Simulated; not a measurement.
## GeBr2 (model cell, started as fluorite), mode at q = (0, -0.5, -0.5) of 73.0i cm⁻¹, pattern of space group no. 11: energy from the parent against largest atomic shift, fitted and tested on a withheld row

System: GeBr2 (model cell, started as fluorite), mode at q = (0, -0.5, -0.5) of 73.0i cm⁻¹, pattern of space group no. 11, 2 Ge and 4 Br in the cell. Cell as run: a = 4.848, b = 4.848, c = 6.856 Å, angles 90.0, 90.0, 90.0°, 6 atoms. From the study “GeBr2 (model cell, started as fluorite): following an unstable mode”.

Method: DFT PBEsol, scalar-relativistic, plane waves, PAW. Settings shared by all rows: cutoff 420 eV. Each path keeps the symmetry of its pattern, so a lower phase may lie along a pattern not tried. The starting cell was built on a prototype and not taken from a measurement, so the phase need not exist.

The table, with one value held back:

```tsv
largest atomic shift (Å)	energy from the parent (meV/atom)
0	0.00
0.04	-0.39
0.08	?
0.14	-4.48
0.22	-9.95
0.32	-16.89
0.45	-19.32
0.6	0.14
```

Q: What energy from the parent should the row at largest atomic shift = 0.08 Å hold? Fit a suitable law to the other rows.

**Law.** Measured from the parent, where it is zero, the energy is expanded in even powers of the amplitude, as for a mode whose two signs are alike. In symbols, E = c2 u² + c4 u⁴ + c6 u⁶, with energy from the parent in meV/atom.

**Fit.** Least squares on 6 rows gives c2 = -243.387, c4 = 799.911 and c6 = -340.995.

```tsv
largest atomic shift (Å)	computed	fit	computed − fit
0.04	-0.39	-0.387	-0.003
0.14	-4.48	-4.466	-0.014
0.22	-9.95	-9.945	-0.005
0.32	-16.89	-16.901	0.011
0.45	-19.32	-19.316	-0.004
0.6	0.14	0.140	0.000
```

The quadratic term is negative, so the parent is unstable along this mode; the fit's minimum lies at u = 0.413 Å, 19.9 meV/atom down.

**Prediction.** At largest atomic shift = 0.08 Å the law predicts -1.525 meV/atom. The computed value is -1.53 meV/atom, within one unit of its last digit of the prediction. The row lies between fitted rows, so this is an interpolation. The miss is of the size of the rounding of the printed values.

Measured cost of this study's runs, whether or not they are used above (PBEsol, GeBr2, cutoff 420 eV), all on 4 threads of Arm Neoverse V2, shared host:

| run | atoms | k-mesh | q-mesh | runs | wall time |
| --- | --- | --- | --- | --- | --- |
| SCF | 3 | 4×4×4 | – | 1 | 0.4 s |
| cell relaxation | 3 | 6×6×6 | – | 1 | 2 s |
| cell relaxation | 3 | 8×8×8 | – | 1 | 1.6 s |
| DFPT phonons and Raman tensors | 3 | 8×8×8 | – | 1 | 1.7 min |
| DFPT phonons | 3 | 8×8×8 | 4×4×4 | 1 | 2.5 min |
| SCF | 6 | 6×6×4 | – | 25 | 2.2 to 5.8 s each |
| cell relaxation | 6 | 6×6×4 | – | 3 | 7.3 s to 2 min each |
| cell relaxation | 6 | 6×4×4 | – | 1 | 9.8 s |
| DFPT phonons and Raman tensors | 6 | 6×4×4 | – | 1 | 6.6 min |
| DFPT phonons and Raman tensors | 6 | 6×6×4 | – | 1 | 9 min |

[Logs are printed without paths, hosts, clocks, repeated set-up lines and the standing remarks that a program may print on its own settings, such as how far it seeks lower states.]

[Hosts, paths, dates, database ids (printed as entryN), source tags and the programs' standing remarks are cut or masked in the printed files.]
